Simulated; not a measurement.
# GeCl2 (model cell, started as fluorite): phonons and vibrational spectra

Aim: the vibrations of GeCl2 (model cell, started as fluorite), their spectra, and whether the structure is stable.

Main program and level: unnamed code; DFT PBEsol, scalar-relativistic, plane waves, PAW.

The structure was built from a prototype and need not be the compound's stable phase.

### Step 1. Starting point

The structure is cubic, space group Fm-3m (No. 225). Conventional cell: a = 6.446 Å, b = 6.446 Å, c = 6.446 Å, α = 90.00°, β = 90.00°, γ = 90.00°. Nearest to Ge lie 8 Cl at 2.79 Å. Nearest to Cl lie 4 Ge at 2.79 Å. Farther neighbours and most contacts between anions are not listed.

### Step 2. Bringing the structure to rest

The cell and atoms are relaxed, since residual forces and stress would shift the frequencies.

input.yaml

```yaml
crystal:
  lattice:
    - [0.0, 3.22312, 3.22312]
    - [3.22312, 0.0, 3.22312]
    - [3.22312, 3.22312, 0.0]
  atoms:
    - { symbol: Ge, position: [0.0, 0.0, 0.0] }
    - { symbol: Cl, position: [0.25, 0.25, 0.25] }
    - { symbol: Cl, position: [0.75, 0.75, 0.75] }
kpoints:
  mp_grid: { grid: [6, 6, 6] }
hamiltonian:
  xc: pbesol
scf:
  occupations: { method: gaussian, width: 0.02 }
output:
  forces: true
  stress: true
  eigenvalues: true
relax:
  adjacent_minimum: "off"
  f_tol: 0.005
  max_steps: 80
  cell: { stress_tol: 0.05 }
```

Launch:

```sh
> dft run input.yaml --threads 4 --pin off --max-ram 7168MiB --backend cpu --events-out ev --progress --plain --runs-dir out
```

Numbers of over 12 decimals in the logs are rounded to 6 here.

Output:

```text
Engine: dft, aarch64-unknown-linux-gnu
Pseudopotentials: kind: paw
Pseudopotential: Ge, paw, valence charge 14, recommended cutoff 420 eV (normal), Ge.paw
Pseudopotential: Cl, paw, valence charge 7, recommended cutoff 420 eV (normal), Cl.paw
Functional definition: PBEsol
  exchange = pbesol_x
  correlation = pbesol_c
Crystal: 3 atoms, lattice volume = 66.967 Å³
Basis set: ecut = 420 eV, 1363 PW (Γ), exchange–correlation on 64×64×64 points (8 copies of the dense FFT grid, shifted against one another)
Bands: 18, of which v1, the nominal top of the filled ones, is band 14 counted from 1 (13 counted from 0)
Symmetry: 48 space group operations
Space group: Fm-3m (ITA 225), of the structure as read, at distance tolerance 4.1e-5 Å
k-points: 16 of 216
Non-local potential: Ge, projectors of the file, l = 0: 2, l = 1: 2, l = 2: 3, l = 3: 1
Non-local potential: Cl, projectors of the file, l = 0: 2, l = 1: 2, l = 2: 2
PAW form: soft (Blöchl's): semilocal exchange-correlation on the pseudo side does not see the compensation charge
PAW frozen core: Ge, regenerated for the run's functional, and the local potential with it (the file was generated under x = pbe(κ = 0.804, μ = 0.219515), c = pbe(β = 0.066725))
PAW frozen core: Cl, regenerated for the run's functional, and the local potential with it (the file was generated under x = pbe(κ = 0.804, μ = 0.219515), c = pbe(β = 0.066725))
PAW one-centre angular grid: Ge, 590 points (default); XC on 64 Gauss nodes
PAW one-centre angular grid: Cl, 110 points (default); XC on 64 Gauss nodes
Initial density: superposition of atomic densities (neutral atoms: chi_scale 0, normalization atom), corrected by the library's trained network
Initial wavefunctions: pseudopotential atomic-orbital guess
Functional: x = pbesol(κ = 0.804, μ = 0.123457), c = pbesol(β = 0.046)
SCF iter   1: F=—  HF=-6377.046102 eV  |F-HF|=—  |Δ(HF+E_count)|=         —  Δρ=4.25e-3  dr2=1.80e-2  ethr=1.77e-3  ⟨swp⟩=6.9  Hψ=1390  notcnv=0
preconditioner: auto → none  [insulator: Δε(μ)=2.314 eV  Ē_g=17.106 eV  σ=0.020 eV  W_gap=1.00  n_scr=14 (ndim 8)  ℏωp=24.0 eV  f_vac=0.077  D(μ)=0.00/eV (n_scr^D=0)  ε∞_Penn≈3.0]
SCF iter   2: F=—  HF=-6377.040142 eV  |F-HF|=—  |Δ(HF+E_count)|=   5.96e-3  Δρ=1.37e-3  dr2=1.22e-3  ethr=6.45e-5  ⟨swp⟩=2.6  Hψ=618  notcnv=0
SCF iter   3: F=—  HF=-6377.040010 eV  |F-HF|=—  |Δ(HF+E_count)|=   1.32e-4  Δρ=6.49e-4  dr2=1.55e-4  ethr=4.34e-6  ⟨swp⟩=3.0  Hψ=576  notcnv=0
SCF iter   4: F=—  HF=-6377.040144 eV  |F-HF|=—  |Δ(HF+E_count)|=   1.34e-4  Δρ=1.73e-4  dr2=1.21e-5  ethr=5.52e-7  ⟨swp⟩=2.2  Hψ=474  notcnv=0
SCF iter   5: F=—  HF=-6377.040161 eV  |F-HF|=—  |Δ(HF+E_count)|=   1.66e-5  Δρ=2.13e-5  dr2=1.72e-7  ethr=4.33e-8  ⟨swp⟩=2.0  Hψ=552  notcnv=0
SCF iter   6: F=-6377.040162 eV  HF=-6377.040162 eV  |F-HF|=4.16e-8  |Δ(HF+E_count)|=   1.00e-6  Δρ=3.65e-6  dr2=7.23e-9  ethr=3.57e-10  ⟨swp⟩=6.3  Hψ=1272  notcnv=0
SCF 1 converged in 6 iterations: F = -6377.040162 eV  dr2 = 7.23e-9
  greatest PAW one-centre occupation: 0.998 electrons in one spin orbital (limit 2), on the Ge atom at site 0 (counted from 0), in its partial waves of l = 2
relax step   1: F+E_penalty+E_count = -6377.04016207 eV  Δ(F+E_penalty+E_count) = +0.000e0 eV  max|allowed force component| = 6.168e-17 eV/Å  Δτ_max = 0.0000 Å  P = +1.062 GPa  Ω = 66.967 Å³  (6 SCF iters, dr2 threshold 1.00e-7 eV, accepted)
Crystal: 3 atoms, lattice volume = 68.670 Å³
Initial density: handed on by an earlier stage of this run
Initial wavefunctions: those handed on with the density
iter 1 solved again at ethr=9.12e-6 eV; its pass at ethr=3.10e-3 eV (dr2=2.55e-3 eV) is discarded
SCF iter   1: F=—  HF=-6377.045164 eV  |F-HF|=—  |Δ(HF+E_count)|=         —  Δρ=1.19e-3  dr2=2.46e-3  ethr=9.12e-6  ⟨swp⟩=2.2  Hψ=1586  notcnv=0
preconditioner: auto → none  [insulator: Δε(μ)=2.467 eV  Ē_g=17.024 eV  σ=0.020 eV  W_gap=1.00  n_scr=14 (ndim 8)  ℏωp=23.7 eV  f_vac=0.083  D(μ)=0.00/eV (n_scr^D=0)  ε∞_Penn≈2.9]
SCF iter   2: F=—  HF=-6377.044314 eV  |F-HF|=—  |Δ(HF+E_count)|=   8.50e-4  Δρ=5.87e-4  dr2=2.81e-4  ethr=8.77e-6  ⟨swp⟩=3.0  Hψ=557  notcnv=0
SCF iter   3: F=—  HF=-6377.044224 eV  |F-HF|=—  |Δ(HF+E_count)|=   8.99e-5  Δρ=1.53e-4  dr2=2.88e-5  ethr=1.00e-6  ⟨swp⟩=3.0  Hψ=512  notcnv=0
SCF iter   4: F=—  HF=-6377.044219 eV  |F-HF|=—  |Δ(HF+E_count)|=   5.61e-6  Δρ=4.95e-5  dr2=2.60e-6  ethr=1.03e-7  ⟨swp⟩=2.0  Hψ=345  notcnv=0
SCF iter   5: F=-6377.044219 eV  HF=-6377.044219 eV  |F-HF|=5.17e-8  |Δ(HF+E_count)|=   2.52e-7  Δρ=1.21e-5  dr2=6.78e-8  ethr=1.07e-9  ⟨swp⟩=6.4  Hψ=1281  notcnv=0
SCF 2 converged in 5 iterations: F = -6377.044219 eV  dr2 = 6.78e-8
relax step   2: F+E_penalty+E_count = -6377.04421886 eV  Δ(F+E_penalty+E_count) = -4.057e-3 eV  max|allowed force component| = 2.405e-16 eV/Å  Δτ_max = 0.0000 Å  P = -0.252 GPa  Ω = 68.670 Å³  energy of the carried Pulay correction = -9.661e-5 eV  (5 SCF iters, dr2 threshold 3.00e-7 eV, accepted)
Crystal: 3 atoms, lattice volume = 68.337 Å³
iter 1 solved again at ethr=3.43e-7 eV; its pass at ethr=3.10e-3 eV (dr2=9.60e-5 eV) is discarded
SCF iter   1: F=—  HF=-6377.044542 eV  |F-HF|=—  |Δ(HF+E_count)|=         —  Δρ=2.25e-4  dr2=8.76e-5  ethr=3.43e-7  ⟨swp⟩=2.3  Hψ=1473  notcnv=0
preconditioner: auto → none  [insulator: Δε(μ)=2.431 eV  Ē_g=17.062 eV  σ=0.020 eV  W_gap=1.00  n_scr=14 (ndim 8)  ℏωp=23.8 eV  f_vac=0.077  D(μ)=0.00/eV (n_scr^D=0)  ε∞_Penn≈2.9]
SCF iter   2: F=—  HF=-6377.044513 eV  |F-HF|=—  |Δ(HF+E_count)|=   2.91e-5  Δρ=1.11e-4  dr2=9.95e-6  ethr=3.13e-7  ⟨swp⟩=2.1  Hψ=501  notcnv=0
SCF iter   3: F=—  HF=-6377.044509 eV  |F-HF|=—  |Δ(HF+E_count)|=   3.45e-6  Δρ=2.83e-5  dr2=9.65e-7  ethr=3.55e-8  ⟨swp⟩=2.0  Hψ=512  notcnv=0
SCF iter   4: F=-6377.044509 eV  HF=-6377.044509 eV  |F-HF|=1.09e-8  |Δ(HF+E_count)|=   2.51e-7  Δρ=8.13e-6  dr2=6.67e-8  ethr=5.65e-10  ⟨swp⟩=5.0  Hψ=1234  notcnv=0
SCF 3 converged in 4 iterations: F = -6377.044509 eV  dr2 = 6.67e-8
relax step   3: F+E_penalty+E_count = -6377.04450895 eV  Δ(F+E_penalty+E_count) = -2.901e-4 eV  max|allowed force component| = 1.974e-16 eV/Å  Δτ_max = 0.0000 Å  P = -0.009 GPa  Ω = 68.337 Å³  energy of the carried Pulay correction = -7.791e-5 eV  (4 SCF iters, dr2 threshold 1.58e-7 eV, accepted)
Initial wavefunctions: pseudopotential atomic-orbital guess (no wavefunctions were taken with the density)
iter 1 solved again at ethr=2.27e-7 eV; its pass at ethr=3.10e-3 eV (dr2=6.36e-5 eV) is discarded
SCF iter   1: F=—  HF=-6377.040947 eV  |F-HF|=—  |Δ(HF+E_count)|=         —  Δρ=5.48e-4  dr2=5.76e-6  ethr=2.27e-7  ⟨swp⟩=3.0  Hψ=2132  notcnv=0
preconditioner: auto → none  [insulator: Δε(μ)=2.436 eV  Ē_g=17.062 eV  σ=0.020 eV  W_gap=1.00  n_scr=14 (ndim 8)  ℏωp=23.8 eV  f_vac=0.078  D(μ)=0.00/eV (n_scr^D=0)  ε∞_Penn≈2.9]
SCF iter   2: F=—  HF=-6377.043624 eV  |F-HF|=—  |Δ(HF+E_count)|=   2.68e-3  Δρ=2.74e-4  dr2=1.40e-6  ethr=2.06e-8  ⟨swp⟩=2.0  Hψ=484  notcnv=0
SCF iter   3: F=—  HF=-6377.044466 eV  |F-HF|=—  |Δ(HF+E_count)|=   8.42e-4  Δρ=9.48e-5  dr2=2.77e-7  ethr=5.00e-9  ⟨swp⟩=2.1  Hψ=480  notcnv=0
SCF iter   4: F=—  HF=-6377.044575 eV  |F-HF|=—  |Δ(HF+E_count)|=   1.09e-4  Δρ=1.82e-5  dr2=2.73e-8  ethr=9.90e-10  ⟨swp⟩=2.1  Hψ=432  notcnv=0
SCF iter   5: F=—  HF=-6377.044579 eV  |F-HF|=—  |Δ(HF+E_count)|=   3.92e-6  Δρ=2.04e-6  dr2=6.41e-10  ethr=9.76e-11  ⟨swp⟩=2.0  Hψ=507  notcnv=0
SCF iter   6: F=—  HF=-6377.044579 eV  |F-HF|=—  |Δ(HF+E_count)|=   4.49e-8  Δρ=3.14e-7  dr2=8.03e-11  ethr=2.29e-12  ⟨swp⟩=2.0  Hψ=494  notcnv=0
SCF iter   7: F=-6377.044579 eV  HF=-6377.044579 eV  |F-HF|=2.82e-11  |Δ(HF+E_count)|=  6.01e-10  Δρ=7.05e-8  dr2=6.92e-12  ethr=1.00e-12  ⟨swp⟩=5.9  Hψ=1232  notcnv=0
SCF 4 converged in 7 iterations: F = -6377.044579 eV  dr2 = 6.92e-12
relax step   4: F+E_penalty+E_count = -6377.04457857 eV  Δ(F+E_penalty+E_count) = -6.962e-5 eV  max|allowed force component| = 1.758e-16 eV/Å  Δτ_max = 0.0000 Å  P = -0.008 GPa  Ω = 68.337 Å³  stress off target by 8.47e-3 GPa  SCF on the basis re-selected at this cell (its energy is not comparable with the rows above)  (7 SCF iters)
basis re-selected at this cell: Δ(F+E_penalty+E_count) = -6.962e-5 eV, ΔP = +0.000 GPa vs the last step (what re-selecting the basis moved, of the pressure what is left beyond the Pulay correction that the steps carried, after the strain that the cell walked since its last selection, with what the two solves' SCF thresholds leave and, on support functions, any second-order correction that the steps lacked; it is no m [...]
SCF converged after 7 iterations
Free energy (F): -6377.044579 eV
Harris-Foulkes:  -6377.044579 eV  (|F-HF|=2.82e-11)
Internal energy: -6377.044579 eV  (E = F + TS)
E sigma→0 (E₀):  -6377.044579 eV
Fermi energy:    5.557707 eV
--- Per-component energies (eV) ---
  E_band       = -213.437454
  E_kinetic    = 428.963423
  E_local      = -3035.207601  (includes V_loc(G=0)·N_el)
  E_nonlocal   = 470.651483
  E_hartree    = 1259.977282
  E_xc         = -285.711224
  E_vxc        = -305.593194  (∫ρ·V_xc dr)
  E_paw        = -3254.169689  (= ΣΔE_a)
  E_vpaw       = -292.206632  (= ΣTr[D̂ρ^β])
  E_aug_tail   = 0.000428  (compensation charges beyond the density's cutoff)
  E_ewald      = -1962.623480
  E_core_change = 1.074800  (= ΣΔE_core)
  E_smearing   = -0.000000  (= −TS)
  E_closure    = -0.000000  (closes the sum)
  Σ components = -6377.044579   (vs F -6377.044579, Δ=0.00e0)
--- Forces (eV/Å), atoms counted from 1 ---
  atom   1  Ge    -0.00000000     0.00000000    -0.00000000
  atom   2  Cl     0.00000000    -0.00000000    -0.00000000
  atom   3  Cl    -0.00000000     0.00000000     0.00000000
  max |Σ_I F_I| component: 1.11e-16 eV/Å
--- Stress (GPa, compression-positive) ---
       -0.008467      -0.000000      -0.000000
       -0.000000      -0.008467      -0.000000
       -0.000000      -0.000000      -0.008467
  P = ⅓ Tr σ = -0.0085 GPa (-0.085 kbar)
--- Band table (eV; the first three rows and the last of 16) ---
  k-point 0: bands = [... 10 lower, 1.4564, 2.7796, 2.7796, 2.7796, 7.0216, 7.0216, 7.0216, 12.2607]
  k-point 1: bands = [... 10 lower, 1.4265, 2.6326, 2.6326, 3.5143, 7.2724, 7.3388, 7.3388, 12.7083]
  k-point 2: bands = [... 10 lower, 1.4032, 2.3187, 2.3187, 4.1609, 8.0952, 8.0952, 8.3891, 13.4347]
  k-point 15: bands = [... 10 lower, 2.4622, 3.3775, 3.7660, 3.9659, 8.1469, 9.0386, 9.2297, 12.1527]
--- Relaxed structure (3 steps of the walk, 3 accepted, 1 SCFs on fresh bases) ---
  F+E_penalty+E_count = -6377.04457857 eV   max|allowed force component| = 1.758e-16 eV/Å   (the final SCF, on the basis selected at the relaxed cell)
  cell:  # Å, volume = 68.3366 Å³
    - [0, 3.244948, 3.244948]
    - [3.244948, 0, 3.244948]
    - [3.244948, 3.244948, 0]
  atoms:
    - { symbol: Ge, position: [0, 0, 0] }
    - { symbol: Cl, position: [0.25, 0.25, 0.25] }
    - { symbol: Cl, position: [0.750000, 0.750000, 0.750000] }
```

Run time: 1.5 s. Hardware: 4 threads of Arm Neoverse V2, shared host; peak memory 0.34 GiB.

The steps of the relaxation:

| step | energy less that of the first step (eV) | largest force component (eV/Å) | pressure (GPa) | volume (Å³) |
| --- | --- | --- | --- | --- |
| 1 | 0.0000 | 0.0000 | 1.06 | 66.97 |
| 2 | -0.0041 | 0.0000 | -0.25 | 68.67 |
| 3 | -0.0043 | 0.0000 | -0.01 | 68.34 |
| 4* | -0.0044 | 0.0000 | -0.01 | 68.34 |

Relaxation steps marked * repeat the geometry before them on a plane-wave basis chosen anew for their cell, so energy and pressure can jump there.

The run keeps the 48 symmetry operations that it works with, so distortions that break them were not tested.

| conventional cell, symmetrised | before | after | change |
| --- | --- | --- | --- |
| a (Å) | 6.446 | 6.490 | +0.7 % |
| b (Å) | 6.446 | 6.490 | +0.7 % |
| c (Å) | 6.446 | 6.490 | +0.7 % |
| volume (Å³/atom) | 22.32 | 22.78 | +2.0 % |

Final coordinates:

```xyz
3
Lattice="0.0000 3.2449 3.2449 3.2449 0.0000 3.2449 3.2449 3.2449 0.0000" Properties=species:S:1:pos:R:3 pbc="T T T"
Ge    0.0000    0.0000    0.0000
Cl    1.6225    1.6225    1.6225
Cl    4.8674    4.8674    4.8674
```

Numbers from this step:

```
pressure           : -0.008467 GPa
gap on the k-mesh  : 2.434 eV
volume per atom    : 22.78 Å³
direct gap on mesh : 3.149 eV
```

In this step the volume went from 22.32 to 22.78 Å³/atom.

### Step 3. Tight relaxation

Phonons need a cell at rest on their own settings, so the relaxation is repeated with tight tolerances on forces and stress on the k mesh and occupations of the first response run.

input.yaml

```yaml
crystal:
  lattice:
    - [0.0, 3.2449479433, 3.2449479433]
    - [3.2449479433, 0.0, 3.2449479433]
    - [3.2449479433, 3.2449479433, 0.0]
  atoms:
    - { symbol: Ge, position: [0.0, 0.0, 0.0] }
    - { symbol: Cl, position: [0.25, 0.25, 0.25] }
    - { symbol: Cl, position: [0.75, 0.75, 0.75] }
kpoints:
  mp_grid: { grid: [8, 8, 8] }
hamiltonian:
  xc: pbesol
scf:
  occupations: { method: fixed }
output:
  forces: true
  stress: true
  eigenvalues: true
relax:
  adjacent_minimum: "off"
  f_tol: 0.001
  max_steps: 60
  cell: { stress_tol: 0.01 }
```

Output:

```text
[...]
Crystal: 3 atoms, lattice volume = 68.337 Å³
Basis set: ecut = 420 eV, 1363 PW (Γ), exchange–correlation on 64×64×64 points (8 copies of the dense FFT grid, shifted against one another)
Bands: 18, of which v1, the nominal top of the filled ones, is band 14 counted from 1 (13 counted from 0)
Symmetry: 48 space group operations
[...]
k-points: 29 of 512
[...]
--- Relaxed structure (1 steps of the walk, 1 accepted, 1 SCFs on fresh bases) ---
[...]
cell:  # Å, volume = 68.3366 Å³
    - [0.0, 3.2449479433, 3.2449479433]
    - [3.2449479433, 0.0, 3.2449479433]
    - [3.2449479433, 3.2449479433, 0.0]
  atoms:
    - { symbol: Ge, position: [0.0, 0.0, 0.0] }
    - { symbol: Cl, position: [0.25, 0.25, 0.25] }
    - { symbol: Cl, position: [0.75, 0.75, 0.75] }
[key lines of the parts left out:]
SCF converged after 6 iterations
Free energy (F): -6377.044625 eV
Fermi energy:    4.340526 eV
P = ⅓ Tr σ = -0.0089 GPa (-0.089 kbar)
```

The job ended after 1.3 s (4 threads; peak memory 0.36 GiB).

Little changed from the start: no atom moved by 0.005 Å and no cell edge by 0.1 %.

Numbers from this step:

```
pressure          : -0.008925 GPa
gap on the k-mesh : 2.408 eV
```

The forces vanish by symmetry and the pressure is -0.009 GPa, within the tolerances set. The cell now holds 22.78 Å³/atom.

[end of part 1 of 3]

[Logs are printed without paths, hosts, clocks, repeated set-up lines and the standing remarks that a program may print on its own settings, such as how far it seeks lower states.]

[Hosts, paths, dates, database ids (printed as entryN), source tags and the programs' standing remarks are cut or masked in the printed files.]
